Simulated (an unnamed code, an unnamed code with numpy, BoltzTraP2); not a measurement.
# KLiH2 (invented, alpha-NaFeO2 type): deformation potentials from strained cells, part 2 of 2

Aim: how do the band edges of KLiH2 (invented, alpha-NaFeO2 type) move and split under small strains? The cell was relaxed beforehand at this level; its volume lies 10.6 % under that of the starting entry.

unnamed code; DFT LDA, scalar-relativistic, plane waves, PAW.

So far. Step 5 (Strained cell: uniform, -0.5 %): The pressure is 0.35 GPa.

## (9) Strained cell: along z, -0.5 %

The opposite sign, so that central differences cancel the even orders.

input.yaml

```yaml
crystal:
  lattice:
    - [1.6572564134, 0.9568172709, 5.6334644442]
    - [-1.6572564134, 0.9568172709, 5.6334644442]
    - [0.0, -1.9136350383, 5.6334643607]
  atoms:
    - { symbol: Li, position: [1.0, 0.0, 0.0] }
    - { symbol: K, position: [0.5, 0.5, 0.5] }
    - { symbol: H, position: [0.2697027782, 0.2697027782, 0.2697027782] }
    - { symbol: H, position: [0.7302972218, 0.7302972218, 0.7302972218] }
kpoints:
  mp_grid: { grid: [6, 6, 6] }
hamiltonian:
  xc: lda
scf:
  occupations: { method: gaussian, width: 0.01 }
  n_extra_bands: 7
output:
  forces: true
  stress: true
  eigenvalues: true
  eigenstates:
    kpoints:
      - [0.0, 0.0, 0.0]
      - [0.0, 0.5, 0.5]
      - [0.5, 0.0, 0.5]
      - [0.5, 0.5, 0.0]
      - [-0.139411686, 0.388771321, 0.388771321]
      - [0.388771321, -0.139411686, 0.388771321]
      - [0.388771321, 0.388771321, -0.139411686]
      - [0.0, 0.0, 0.5]
      - [0.0, 0.5, 0.0]
      - [0.5, 0.0, 0.0]
  write_potential: true
  volumetric_format: npy
relax:
  adjacent_minimum: "off"
  f_tol: 0.002
  max_steps: 30
```

Started as:

```console
> dft run input.yaml --threads 2 --pin off --max-ram 5120MiB --backend cpu --events-out ev --progress --plain --runs-dir out
```

Numbers of over 12 decimals in the logs are rounded to 6 here.

What it wrote:

```text
[...]
Crystal: 4 atoms, lattice volume = 53.598 Å³
Basis set: ecut = 420 eV, 1051 PW (Γ), FFT grids on a1−a2, a2, −a2+a3
Bands: 14, of which v1, the nominal top of the filled ones, is band 7 counted from 1 (6 counted from 0)
Symmetry: 12 space group operations
[...]
k-points: 32 of 216
[...]
--- Relaxed structure (3 steps of the walk, 2 accepted, 0 SCFs on fresh bases) ---
  F+E_penalty+E_count = -1730.00766080 eV   max|allowed force component| = 7.734e-5 eV/Å
  atoms:
    - { symbol: Li, position: [1.0, 0.0, 5.551115123125783e-17] }
    - { symbol: K, position: [0.5, 0.5, 0.500000] }
    - { symbol: H, position: [0.269855, 0.269855, 0.269855] }
    - { symbol: H, position: [0.730145, 0.730145, 0.730145] }
[key lines of the parts left out:]
SCF converged after 5 iterations
Free energy (F): -1730.007661 eV
Fermi energy:    3.716858 eV
P = ⅓ Tr σ = 0.1384 GPa (1.384 kbar)
```

Run time: 1 s. Hardware: 2 threads of AMD EPYC 9R45, shared host; peak memory 0.38 GiB.

From the run's Fermi level; bands 1 to 7 are filled. Levels at the listed points:

```tsv
k1	k2	k3	band 5 (eV)	band 6 (eV)	band 7 (eV)	band 8 (eV)	band 9 (eV)	band 10 (eV)
0	0	0	-14.01	-5.202	-2.18	1.405	5.99	5.99
0	0.5	0.5	-14.25	-2.615	-2.153	1.479	3.275	4.631
0.5	0	0.5	-14.25	-2.615	-2.153	1.479	3.275	4.631
0.5	0.5	0	-14.25	-2.615	-2.153	1.479	3.275	4.631
-0.1394	0.3888	0.3888	-14.25	-2.834	-1.909	1.481	3.218	4.641
0.3888	-0.1394	0.3888	-14.25	-2.834	-1.909	1.481	3.218	4.641
0.3888	0.3888	-0.1394	-14.25	-2.834	-1.909	1.481	3.218	4.641
0	0	0.5	-14.25	-3.207	-1.405	1.597	3.106	4.135
0	0.5	0	-14.25	-3.207	-1.405	1.597	3.106	4.135
0.5	0	0	-14.25	-3.207	-1.405	1.597	3.106	4.135
```

## (10) Deformation potentials

Levels of different cells share no zero. Differences between bands need none; single edges are taken against a deep semicore band.

This step: DFT LDA, scalar-relativistic, plane waves, PAW (unnamed code with numpy post-processing).

Numbers from this step:

```
modulus for uniform scaling (Voigt)     : 22.9 GPa
conduction volume potential             : 2.157 eV, from the deepest semicore band
valence volume potential                : 1.934 eV, from the deepest semicore band
longitudinal constants                  : 29.9, 29.9, 62.1 GPa, along x, y and z of the run's Cartesian frame, ions relaxed
effective acoustic potentials           : 3.85, 2.92 eV, electrons and holes, as the scattering model takes them: the volume part, with a shear part where a uniaxial potential or b and d were obtained; below cubic symmetry the r.m.s. over the strain directions that were run, each counted once
bulk modulus                            : 22.3 GPa
volume deformation potential of the gap : 0.223 eV, dE_gap/dlnV
pressure coefficient of the gap         : -35.4 meV/GPa
```

Central differences at +-0.005; hydro per unit volume strain; mean over a degenerate set; potential at the nuclei: smooth potential under a Gaussian of 0.2 Å, mean over atoms; neither reference gives absolute potentials. Deformation, by row:

```tsv
strain	band	point	kx (Å⁻¹)	ky (Å⁻¹)	kz (Å⁻¹)	dE/d(strain), from the electrostatic potential at the nuclei (eV)	the same from the deepest semicore band (eV)	lowest branch less the mean (eV)	highest branch less the mean (eV)
hydro	conduction	Γ	0	0	0	-	2.157	-	-
hydro	conduction	F	0.948	0.547	-0.37	-	2.901	-	-
hydro	conduction	(0.14,0.61,0.61)	0.894	0.516	-0.504	-	2.952	-	-
hydro	valence	L	0	1.094	-0.185	-	1.934	-	-
xx	conduction	Γ	0	0	0	-	4.46	-	-
xx	conduction	F	0.948	0.547	-0.37	-	4.021	-	-
xx	conduction	F	0	-1.094	-0.37	-	2.818	-	-
xx	conduction	(0.14,0.61,0.61)	0.894	0.516	-0.504	-	3.806	-	-
xx	conduction	(0.14,0.61,0.61)	0	-1.033	-0.504	-	3.381	-	-
xx	valence	L	0	1.094	-0.185	-	7.036	-	-
xx	valence	L	0.948	-0.547	-0.185	-	0.083	-	-
zz	conduction	Γ	0	0	0	-	-3.134	-	-
zz	conduction	F	0.948	0.547	-0.37	-	1.019	-	-
zz	conduction	(0.14,0.61,0.61)	0.894	0.516	-0.504	-	1.074	-	-
zz	valence	L	0	1.094	-0.185	-	0.711	-	-
```

One per cent more volume, by uniform scaling, moves the gap of 2.79 eV by +2 meV.

## (11) What came out

* modulus for uniform scaling (Voigt): 22.9 GPa
* conduction volume potential: 2.157 eV, from the deepest semicore band
* valence volume potential: 1.934 eV, from the deepest semicore band
* longitudinal constants: 29.9, 29.9, 62.1 GPa, along x, y and z of the run's Cartesian frame, ions relaxed
* effective acoustic potentials: 3.85, 2.92 eV, electrons and holes, as the scattering model takes them: the volume part, with a shear part where a uniaxial potential or b and d were obtained; below cubic symmetry the r.m.s. over the strain directions that were run, each counted once
* bulk modulus: 22.3 GPa
* volume deformation potential of the gap: 0.223 eV, dE_gap/dlnV
* pressure coefficient of the gap: -35.4 meV/GPa

The gap changes by 0.22 eV per unit of uniform volume strain, and by -35 meV per GPa of hydrostatic pressure. The gap hardly moves with uniform scaling of the cell. Pressure strains the axes unevenly, so the pressure coefficient follows from the strain along each axis and is not the volume potential over the bulk modulus. Differences between bands need no reference. Shifts of a single edge depend on the reference, and the one used here is not absolute. The structure was built on a prototype and is not known to exist; its stability against other structures was not tested. Below cubic symmetry pressure strains the axes unequally, so the pressure coefficient is built from the potentials along the axes and differs from −a/B.

[Launcher and loader lines and one remark on files are left out of these logs.]

[Logs are printed without paths, hosts, clocks, repeated set-up lines and the standing remarks that a program may print on its own settings, such as how far it seeks lower states.]

[Hosts, paths, dates, database ids (printed as entryN), source tags and the programs' standing remarks are cut or masked in the printed files.]
